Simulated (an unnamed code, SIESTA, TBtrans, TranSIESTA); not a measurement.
## 3 layers of MgO(001) between Pd(100) leads: electron transport

Aim: how much does the transmission of 3 layers of MgO(001) between Pd(100) leads hang on the level of theory? The current runs along the third cell vector; the first and last atoms are layers of the leads.

Method: PBE, numerical atomic orbitals (DZP), PseudoDojo norm-conserving files converted to PSML; other levels are named step by step, in the first sound run; inputs show where later runs differ, in SIESTA 5.4.2, TranSIESTA 5.4.2, TBtrans 5.4.2 and the unnamed code.

This is a report of a sequence of runs, with most program output left out.

In doubt: a PseudoDojo file used here is known to give poor structures and forces (steps 2, 3, 4, 6, 7), which bears on pressures, cells, forces and phonons.

### 1. The structure

The cell holds 19 atoms: 13 Pd, 3 O and 3 Mg. Cell: a = 2.786 Å, b = 2.786 Å, c = 32.300 Å, α = 90.0°, β = 90.0°, γ = 90.0°. Regions: left electrode layer, 4 atoms (4 Pd); scattering region, 11 atoms (5 Pd, 3 O and 3 Mg); right electrode layer, 4 atoms (4 Pd). The structure's axis is c.

Structure file:

```xyz
19
Lattice="2.7860 0.0000 0.0000 0.0000 2.7860 0.0000 0.0000 0.0000 32.3000" Properties=species:S:1:pos:R:3 pbc="T T T"
Pd    0.0000    0.0000    0.9850
Pd    1.3930    1.3930    2.9550
Pd    0.0000    0.0000    4.9250
Pd    1.3930    1.3930    6.8950
Pd    0.0000    0.0000    8.8650
Pd    1.3930    1.3930   10.8350
O     1.3930    1.3930   12.9850
Mg    0.0000    0.0000   12.9850
O     0.0000    0.0000   15.1650
Mg    1.3930    1.3930   15.1650
O     1.3930    1.3930   17.3450
Mg    0.0000    0.0000   17.3450
Pd    1.3930    1.3930   19.4950
Pd    0.0000    0.0000   21.4650
Pd    1.3930    1.3930   23.4350
Pd    0.0000    0.0000   25.4050
Pd    1.3930    1.3930   27.3750
Pd    0.0000    0.0000   29.3450
Pd    1.3930    1.3930   31.3150
```

### 2. Bulk run of the lead

First the electrode alone: a periodic run of one principal layer, saved for the self-energies. Its Fermi level is the reference for all that follows.

ELEC.fdf

```
SystemLabel ELEC
NumberOfAtoms 4
NumberOfSpecies 3
%block ChemicalSpeciesLabel
  1 46 Pd
  2 8 O
  3 12 Mg
%endblock ChemicalSpeciesLabel
LatticeConstant 1.0 Ang
%block LatticeVectors
  2.786001 0.000000 0.000000
  0.000000 2.786001 0.000000
  0.000000 0.000000 7.880000
%endblock LatticeVectors
AtomicCoordinatesFormat Ang
%block AtomicCoordinatesAndAtomicSpecies
  0.000000 0.000000 0.985000 1
  1.393000 1.393000 2.955000 1
  0.000000 0.000000 4.925000 1
  1.393000 1.393000 6.895000 1
%endblock AtomicCoordinatesAndAtomicSpecies
XC.Functional GGA
XC.Authors PBE
PAO.BasisSize DZP
PAO.EnergyShift 0.01 Ry
PAO.SplitNorm 0.15
Mesh.Cutoff 300 Ry
ElectronicTemperature 300 K
Spin non-polarized
MaxSCFIterations 200
SCF.MustConverge true
SCF.DM.Tolerance 0.0001
SCF.H.Tolerance 0.001 eV
SCF.Mixer.Method Pulay
SCF.Mixer.Weight 0.05
SCF.Mixer.History 10
WriteMullikenPop 1
%block kgrid.MonkhorstPack
  10 0 0 0.0
  0 10 0 0.0
  0 0 12 0.0
%endblock kgrid.MonkhorstPack
Diag.ParallelOverK true
TS.HS.Save true
TS.DE.Save true
```

Started as:

```sh
$ OMP_NUM_THREADS=1 mpirun -n 4 siesta ELEC.fdf > dzp.lead.out
```

Numbers from this step:

```
free energy                                    : -14743.4625 eV
Fermi energy                                   : -5.543 eV
orbitals                                       : 76
largest coupling past the next principal layer : 0 eV
```

SIESTA lists orbital radii in bohr. The longest on the lead's atoms, 7.50 bohr, is 3.97 Å, so two such orbitals overlap up to 7.94 Å; the nearest atoms of layers two apart are 10.05 Å apart. The projectors of the pseudopotentials let the Hamiltonian reach a little farther than the overlap.

A principal layer may touch only the next one. The stored Hamiltonian has no element past the next layer.

### 3. Self-consistent junction, 0 V, case PBE, DZP

This step: PBE, numerical atomic orbitals (DZP), PseudoDojo norm-conserving files converted to PSML; open system by non-equilibrium Green functions (TranSIESTA 5.4.2).

Now the junction itself. A periodic cycle gives a start, then the density is found from Green functions with open boundaries, summed on a complex contour that starts below the deepest valence shell.

DEV.fdf

```
SystemLabel DEV
NumberOfAtoms 19
NumberOfSpecies 3
%block ChemicalSpeciesLabel
  1 46 Pd
  2 8 O
  3 12 Mg
%endblock ChemicalSpeciesLabel
LatticeConstant 1.0 Ang
%block LatticeVectors
  2.786001 0.000000 0.000000
  0.000000 2.786001 0.000000
  0.000000 0.000000 32.300000
%endblock LatticeVectors
AtomicCoordinatesFormat Ang
%block AtomicCoordinatesAndAtomicSpecies
  0.000000 0.000000 0.985000 1
  1.393000 1.393000 2.955000 1
  0.000000 0.000000 4.925000 1
  1.393000 1.393000 6.895000 1
  0.000000 0.000000 8.865000 1
  1.393000 1.393000 10.835000 1
  1.393000 1.393000 12.985000 2
  0.000000 0.000000 12.985000 3
  0.000000 0.000000 15.165000 2
  1.393000 1.393000 15.165000 3
  1.393000 1.393000 17.345000 2
  0.000000 0.000000 17.345000 3
  1.393000 1.393000 19.495000 1
  0.000000 0.000000 21.465000 1
  1.393000 1.393000 23.435000 1
  0.000000 0.000000 25.405000 1
  1.393000 1.393000 27.375000 1
  0.000000 0.000000 29.345000 1
  1.393000 1.393000 31.315000 1
%endblock AtomicCoordinatesAndAtomicSpecies
XC.Functional GGA
XC.Authors PBE
PAO.BasisSize DZP
PAO.EnergyShift 0.01 Ry
PAO.SplitNorm 0.15
Mesh.Cutoff 300 Ry
ElectronicTemperature 300 K
Spin non-polarized
MaxSCFIterations 200
SCF.MustConverge true
SCF.DM.Tolerance 0.002
SCF.H.Tolerance 0.03 eV
TS.SCF.DM.Tolerance 0.0001
TS.SCF.H.Tolerance 2.205e-04 Ry
SCF.Mixer.Method Pulay
SCF.Mixer.Weight 0.05
SCF.Mixer.History 10
WriteMullikenPop 1
%block kgrid.MonkhorstPack
  10 0 0 0.0
  0 10 0 0.0
  0 0 2 0.0
%endblock kgrid.MonkhorstPack
%block TS.Elecs
  Left
  Right
%endblock TS.Elecs
%block TS.Elec.Left
  HS ELEC.TSHS
  DM-init bulk
  chemical-potential Left
  semi-inf-direction -A3
  electrode-position 1
  bulk true
  Eta 0.0001 eV
  Out-of-core true
  tbt.Out-of-core false
%endblock TS.Elec.Left
%block TS.Elec.Right
  HS ELEC.TSHS
  DM-init bulk
  chemical-potential Right
  semi-inf-direction +A3
  electrode-position end -1
  bulk true
  Eta 0.0001 eV
  Out-of-core true
  tbt.Out-of-core false
%endblock TS.Elec.Right
%block TS.ChemPots
  Left
  Right
%endblock TS.ChemPots
%block TS.ChemPot.Left
  mu V/2
  contour.eq
    begin
      C-Left
      T-Left
    end
%endblock TS.ChemPot.Left
%block TS.Contour.C-Left
  part circle
  from -110.0 eV + V/2 to -10 kT + V/2
  points 40
  method g-legendre
%endblock TS.Contour.C-Left
%block TS.Contour.T-Left
  part tail
  from prev to inf
  points 10
  method g-fermi
%endblock TS.Contour.T-Left
%block TS.ChemPot.Right
  mu -V/2
  contour.eq
    begin
      C-Right
      T-Right
    end
%endblock TS.ChemPot.Right
%block TS.Contour.C-Right
  part circle
  from -110.0 eV - V/2 to -10 kT - V/2
  points 40
  method g-legendre
%endblock TS.Contour.C-Right
%block TS.Contour.T-Right
  part tail
  from prev to inf
  points 10
  method g-fermi
%endblock TS.Contour.T-Right
TS.Elecs.Neglect.Principal true
TS.Contours.Eq.Pole 2.5 eV
%block TS.Contours.nEq
  neq
%endblock TS.Contours.nEq
%block TS.Contour.nEq.neq
  part line
  from -|V|/2 - 5 kT to |V|/2 + 5 kT
  delta 0.02 eV
  method mid-rule
%endblock TS.Contour.nEq.neq
Diag.ParallelOverK true
SaveElectrostaticPotential true
DM.UseSaveDM true
SolutionMethod transiesta
TS.Voltage 0 eV
TS.SCF.dQ.Converge false
TS.Contours.nEq.Eta 0.005 eV
```

Started as:

```sh
$ OMP_NUM_THREADS=1 mpirun -n 4 siesta DEV.fdf > dzp.scf0.out
```

This step gave:

| Quantity | Value |
| --- | --- |
| orbitals | 313 |
| excess charge of the open region | 2.26e-4 e |

The open region is not held to a fixed charge; it ends 2.3e-4 electron over neutrality, which is small. The largest force on an atom between the electrode layers and over 3 Å from them is 2.0 eV/Å, so this geometry lies well off its minimum at this level.

### 4. Transmission at zero bias, case PBE, DZP

This step: PBE, numerical atomic orbitals (DZP), PseudoDojo norm-conserving files converted to PSML; open system by non-equilibrium Green functions (TBtrans 5.4.2).

T(E) comes from the Green function of the saved Hamiltonian with both leads attached, energy by energy.

TBT.fdf

```
TS.Voltage 0 eV
%block TBT.k
  18 0 0 0.0
  0 18 0 0.0
  0 0 1 0.0
%endblock TBT.k
%block TBT.Contour.line
  from -1.02 eV to 1.02 eV
  delta 0.04 eV
  method mid-rule
%endblock TBT.Contour.line
TBT.T.Bulk true
TBT.DOS.Gf true
TBT.T.Eig 0
TBT.Elecs.Eta 0.0001 eV
%include DEV.fdf
```

Started as:

```sh
$ OMP_NUM_THREADS=1 mpirun -n 4 tbtrans TBT.fdf > dzp.tbt0.out
```

This step gave:

* transmission at the Fermi level: 0.005631
* open channels of the lead: 1.617
* conductance: 0.007384 G₀
* conductance per area: 7.37e12 S/m²

One spin. The transmission by energy, zero at the Fermi level:

energy (eV), transmission and a bar from the least value:
```
   -1.000     0.0030 ##
   -0.960     0.0072 ##########
   -0.880     0.0050 ######
   -0.840     0.0038 ###
   -0.800     0.0034 ##
   -0.720     0.0023 
   -0.680     0.0022 
   -0.640     0.0023 
   -0.560     0.0051 ######
   -0.520     0.0024 #
   -0.440     0.0030 ##
   -0.400     0.0023 
   -0.360     0.0027 #
   -0.320     0.0080 ############
   -0.280     0.0034 ##
   -0.240     0.0033 ##
   -0.200     0.0046 #####
   -0.160     0.0074 ##########
   -0.120     0.0067 #########
   -0.080     0.0050 ######
   -0.040     0.0046 #####
    0.000     0.0056 #######
    0.040     0.0172 ##############################
    0.080     0.0049 #####
    0.120     0.0044 ####
    0.200     0.0042 ####
    0.240     0.0045 #####
    0.280     0.0048 #####
    0.360     0.0054 ######
    0.400     0.0057 #######
    0.440     0.0060 ########
    0.520     0.0067 #########
    0.560     0.0071 ##########
    0.640     0.0078 ###########
    0.680     0.0082 ############
    0.720     0.0086 #############
    0.800     0.0095 ###############
    0.840     0.0100 ################
    0.880     0.0105 #################
    0.960     0.0115 ###################
    1.000     0.0121 ####################
```

At the mean Fermi level; k in fractions of b1, b2. Transmission by k, the first 40 of 164 rows:

| k1 | k2 | weight | t |
| --- | --- | --- | --- |
| -0.4444 | 0 | 0.006173 | 3.66e-9 |
| -0.3889 | 0 | 0.006173 | 0.002441 |
| -0.3333 | 0 | 0.006173 | 0.001738 |
| -0.2778 | 0 | 0.006173 | 3.02e-5 |
| -0.2222 | 0 | 0.006173 | 0.002023 |
| -0.1667 | 0 | 0.006173 | 0.01072 |
| -0.1111 | 0 | 0.006173 | 0.0265 |
| -0.05556 | 0 | 0.006173 | 0.04611 |
| 0 | 0 | 0.003086 | 0.07521 |
| 0.5 | 0 | 0.003086 | 2.56e-6 |
| -0.4444 | 0.05556 | 0.006173 | 1.98e-7 |
| -0.3889 | 0.05556 | 0.006173 | 7.59e-10 |
| -0.3333 | 0.05556 | 0.006173 | 0.001242 |
| -0.2778 | 0.05556 | 0.006173 | 2.86e-5 |
| -0.2222 | 0.05556 | 0.006173 | 0.001871 |
| -0.1667 | 0.05556 | 0.006173 | 0.008282 |
| -0.1111 | 0.05556 | 0.006173 | 0.02029 |
| -0.05556 | 0.05556 | 0.006173 | 0.03371 |
| 0 | 0.05556 | 0.006173 | 0.04611 |
| 0.05556 | 0.05556 | 0.006173 | 0.03371 |
| 0.1111 | 0.05556 | 0.006173 | 0.02029 |
| 0.1667 | 0.05556 | 0.006173 | 0.008282 |
| 0.2222 | 0.05556 | 0.006173 | 0.001871 |
| 0.2778 | 0.05556 | 0.006173 | 2.86e-5 |
| 0.3333 | 0.05556 | 0.006173 | 0.001242 |
| 0.3889 | 0.05556 | 0.006173 | 7.59e-10 |
| 0.4444 | 0.05556 | 0.006173 | 1.98e-7 |
| 0.5 | 0.05556 | 0.006173 | 3.43e-4 |
| -0.4444 | 0.1111 | 0.006173 | 7.13e-5 |
| -0.3889 | 0.1111 | 0.006173 | 1.69e-10 |
| -0.3333 | 0.1111 | 0.006173 | 5.41e-4 |
| -0.2778 | 0.1111 | 0.006173 | 1.21e-5 |
| -0.2222 | 0.1111 | 0.006173 | 9.94e-4 |
| -0.1667 | 0.1111 | 0.006173 | 0.004611 |
| -0.1111 | 0.1111 | 0.006173 | 0.01145 |
| -0.05556 | 0.1111 | 0.006173 | 0.02029 |
| 0 | 0.1111 | 0.006173 | 0.0265 |
| 0.05556 | 0.1111 | 0.006173 | 0.02029 |
| 0.1111 | 0.1111 | 0.006173 | 0.01145 |
| 0.1667 | 0.1111 | 0.006173 | 0.004611 |

Mulliken DOS an atom, one spin over height of the atomic layer and energy from the Fermi level.

Ten even steps from '_' (0.00 states/eV) to '@' (1.87 states/eV), each cell a mean:
```
________________
________________
________________
________________
________________
________________
________________
________________
....________....
--::______::::::
==--______--==++
**--______--**%%
@@**______**%%@@
##==______==##**
@@##______++####
**==______==**==
**++______++++--
++++______==++--
====______======
====______======
==++______++====
==++______++==++
```
Columns: height of the atomic layer (Å) from 8.87 to 23.4 (not evenly spaced); rows upwards: energy from the Fermi level (eV) from -1 to 1.

One spin. Table of open channels of the lead by energy, zero at the Fermi level:

| energy (eV) | open channels of the lead |
| --- | --- |
| -1.000 | 2.28 |
| -0.920 | 2.10 |
| -0.800 | 2.21 |
| -0.720 | 2.22 |
| -0.600 | 2.23 |
| -0.520 | 2.21 |
| -0.440 | 2.42 |
| -0.320 | 2.32 |
| -0.240 | 2.27 |
| -0.160 | 2.50 |
| -0.040 | 1.89 |
| 0.000 | 1.62 |
| 0.040 | 1.40 |
| 0.160 | 0.903 |
| 0.240 | 0.718 |
| 0.320 | 0.595 |
| 0.440 | 0.645 |
| 0.520 | 0.632 |
| 0.600 | 0.632 |
| 0.720 | 0.682 |
| 0.800 | 0.682 |
| 0.920 | 0.707 |
| 1.000 | 0.756 |

One spin; device region. Table of density of states, device by energy, zero at the Fermi level; read off at these points:

energy (eV), density of states, device (states/eV) and a bar:
```
   -1.000       4.83 ##############
   -0.960       5.43 ################
   -0.920       4.73 ##############
   -0.800       4.37 #############
   -0.720       4.22 ############
   -0.640       5.35 ################
   -0.600       4.29 ############
   -0.560       5.47 ################
   -0.520       4.63 ##############
   -0.440       4.86 ##############
   -0.320       9.57 ##############################
   -0.240       5.38 ################
   -0.160       7.31 ######################
   -0.120       8.79 ###########################
   -0.040       5.30 ################
    0.000       4.68 ##############
    0.040       4.14 ############
    0.160       2.36 ######
    0.240       0.82 #
    0.320       0.61 
    0.440       0.71 #
    0.520       0.54 
    0.600       0.60 
    0.720       0.58 
    0.800       0.56 
    0.920       0.57 
    1.000       0.56
```

The conductance is 0.00738 G0. That is a thermal mean; T at the Fermi level itself gives 0.00563 G0, and T(E) is not smooth near it. By hand: With G0 = 2e²/h = 77.48 µS, G = 0.00738 × 77.48 µS = 0.572 µS, a resistance of 1.75 MΩ a cell. Per area that is a resistance of 0.136 Ω µm². The largest transmission lies at k = (-0.44, 0.44), 0.18.

### 5. The same cell by plane waves

This step: PBE, plane waves with PAW; transmission by layers (unnamed code).

Plane waves have no basis tied to the atoms, so this run checks the orbital bases from outside. It uses PAW potentials and a periodic cell whose end atoms stand for the leads. Level: PBE, plane waves with PAW; transmission by layers.

input.yaml

```yaml
crystal:
  lattice:
    - [2.7860007179, 0.0, 0.0]
    - [0.0, 2.7860007179, 0.0]
    - [0.0, 0.0, 32.3]
  atoms:
    - { symbol: Pd, position: [0.0, 0.0, 0.030495356] }
    - { symbol: Pd, position: [0.5, 0.5, 0.0914860681] }
    - { symbol: Pd, position: [0.0, 0.0, 0.1524767802] }
    - { symbol: Pd, position: [0.5, 0.5, 0.2134674923] }
    - { symbol: Pd, position: [0.0, 0.0, 0.2744582043] }
    - { symbol: Pd, position: [0.5, 0.5, 0.3354489164] }
    - { symbol: O, position: [0.5, 0.5, 0.4020123839] }
    - { symbol: Mg, position: [0.0, 0.0, 0.4020123839] }
    - { symbol: O, position: [0.0, 0.0, 0.469504644] }
    - { symbol: Mg, position: [0.5, 0.5, 0.469504644] }
    - { symbol: O, position: [0.5, 0.5, 0.536996904] }
    - { symbol: Mg, position: [0.0, 0.0, 0.536996904] }
    - { symbol: Pd, position: [0.5, 0.5, 0.6035603715] }
    - { symbol: Pd, position: [0.0, 0.0, 0.6645510836] }
    - { symbol: Pd, position: [0.5, 0.5, 0.7255417957] }
    - { symbol: Pd, position: [0.0, 0.0, 0.7865325077] }
    - { symbol: Pd, position: [0.5, 0.5, 0.8475232198] }
    - { symbol: Pd, position: [0.0, 0.0, 0.9085139319] }
    - { symbol: Pd, position: [0.5, 0.5, 0.969504644] }
kpoints:
  mp_grid: { grid: [10, 10, 1] }
hamiltonian:
  xc: pbe
scf:
  occupations: { method: fermi_dirac, width: 0.05 }
output:
  transmission: { leads: [[0, 2]], e_range: [-1.0, 1.0], de: 0.04, kmesh: [18, 18] }
  write_potential: true
  write_density: true
  volumetric_format: npy
```

Started as:

```sh
$ dft run input.yaml --threads 4 --pin off --max-ram 14336MiB --backend cpu --events-out ev --progress --plain --runs-dir out
```

It took 100 s on 4 threads; peak memory 1.4 GiB.

Numbers from this step:

```yaml
free_energy: -98126.9528 eV
transmission_at_the_fermi_level: 0.004983
```

One spin. The transmission by energy, zero at the Fermi level:

| energy (eV) | transmission |
| --- | --- |
| -1.000 | 0.00449 |
| -0.920 | 0.00417 |
| -0.800 | 0.00256 |
| -0.720 | 0.00205 |
| -0.600 | 0.0102 |
| -0.520 | 0.00215 |
| -0.440 | 0.00208 |
| -0.320 | 0.00280 |
| -0.240 | 0.00630 |
| -0.160 | 0.0133 |
| -0.040 | 0.00654 |
| 0.000 | 0.00498 |
| 0.040 | 0.0165 |
| 0.160 | 0.00306 |
| 0.240 | 0.00350 |
| 0.320 | 0.00397 |
| 0.440 | 0.00472 |
| 0.520 | 0.00528 |
| 0.600 | 0.00583 |
| 0.720 | 0.00675 |
| 0.800 | 0.00743 |
| 0.920 | 0.00861 |
| 1.000 | 0.00947 |

One spin. The open channels of the lead by energy, zero at the Fermi level:

| energy (eV) | open channels of the lead |
| --- | --- |
| -1.000 | 2.10 |
| -0.920 | 2.05 |
| -0.880 | 2.10 |
| -0.800 | 2.14 |
| -0.720 | 2.21 |
| -0.640 | 2.21 |
| -0.600 | 2.21 |
| -0.520 | 2.22 |
| -0.440 | 2.33 |
| -0.360 | 2.38 |
| -0.320 | 2.44 |
| -0.240 | 2.33 |
| -0.160 | 2.54 |
| -0.120 | 2.26 |
| -0.040 | 1.88 |
| 0.000 | 1.62 |
| 0.040 | 1.47 |
| 0.120 | 1.08 |
| 0.160 | 0.904 |
| 0.240 | 0.719 |
| 0.320 | 0.645 |
| 0.360 | 0.645 |
| 0.440 | 0.694 |
| 0.520 | 0.682 |
| 0.600 | 0.682 |
| 0.640 | 0.682 |
| 0.720 | 0.707 |
| 0.800 | 0.707 |
| 0.880 | 0.756 |
| 0.920 | 0.756 |
| 1.000 | 0.756 |

The transmission at the Fermi level is 0.00498.

### 6. Self-consistent junction, 0 V, case basis DZ

This step: PBE, numerical atomic orbitals (DZ), PseudoDojo norm-conserving files converted to PSML; open system by non-equilibrium Green functions (TranSIESTA 5.4.2).

Changed here: basis DZ. A smaller basis is cheaper as a rule and a larger one more complete; the conductance shows what that is worth. The electrode was run again at this level first.

DEV.fdf, as its differences from that of step 3:

```diff
@@ -38,3 +38,3 @@
 XC.Authors PBE
-PAO.BasisSize DZP
+PAO.BasisSize DZ
 PAO.EnergyShift 0.01 Ry
```

Started as:

```sh
$ OMP_NUM_THREADS=1 mpirun -n 4 siesta DEV.fdf > dz.scf0.out
```

The open region is not held to a fixed charge; it ends 0.0020 electron under neutrality, which is small. The largest force on an atom between the electrode layers and over 3 Å from them is 2.5 eV/Å, so this geometry lies well off its minimum at this level.

### 7. T(E) at 0 V, case basis DZ

This step: PBE, numerical atomic orbitals (DZ), PseudoDojo norm-conserving files converted to PSML; open system by non-equilibrium Green functions (TBtrans 5.4.2).

TBT.fdf is that of step 4.

Started as:

```sh
$ OMP_NUM_THREADS=1 mpirun -n 4 tbtrans TBT.fdf > dz.tbt0.out
```

One spin. Transmission against energy, zero at the Fermi level:

energy (eV), transmission and a bar from the least value:
```
   -1.000     0.0138 ########
   -0.960     0.0189 ##############
   -0.920     0.0289 ##########################
   -0.880     0.0256 ######################
   -0.840     0.0127 #######
   -0.800     0.0097 ###
   -0.720     0.0175 ############
   -0.680     0.0087 ##
   -0.640     0.0093 ###
   -0.560     0.0083 #
   -0.520     0.0112 #####
   -0.440     0.0229 ###################
   -0.400     0.0077 #
   -0.360     0.0161 ###########
   -0.280     0.0093 ##
   -0.240     0.0073 
   -0.200     0.0072 
   -0.120     0.0322 ##############################
   -0.080     0.0081 #
   -0.040     0.0076 
    0.000     0.0124 ######
    0.040     0.0178 #############
    0.080     0.0162 ###########
    0.120     0.0120 ######
    0.200     0.0080 #
    0.240     0.0085 #
    0.280     0.0090 ##
    0.360     0.0103 ####
    0.400     0.0110 #####
    0.440     0.0116 #####
    0.520     0.0132 #######
    0.560     0.0139 ########
    0.640     0.0155 ##########
    0.680     0.0164 ###########
    0.720     0.0172 ############
    0.800     0.0191 ##############
    0.840     0.0201 ###############
    0.880     0.0211 #################
    0.960     0.0232 ###################
    1.000     0.0242 ####################
```

The conductance is 0.0126 G0, 1.7 times that of the case PBE, DZP. Per area that is a resistance of 0.0796 Ω µm².

(Part 1 of 2 ends here.)

[Logs are printed without paths, hosts, clocks, repeated set-up lines and the standing remarks that a program may print on its own settings, such as how far it seeks lower states.]

[Hosts, paths, dates, database ids (printed as entryN), source tags and the programs' standing remarks are cut or masked in the printed files.]
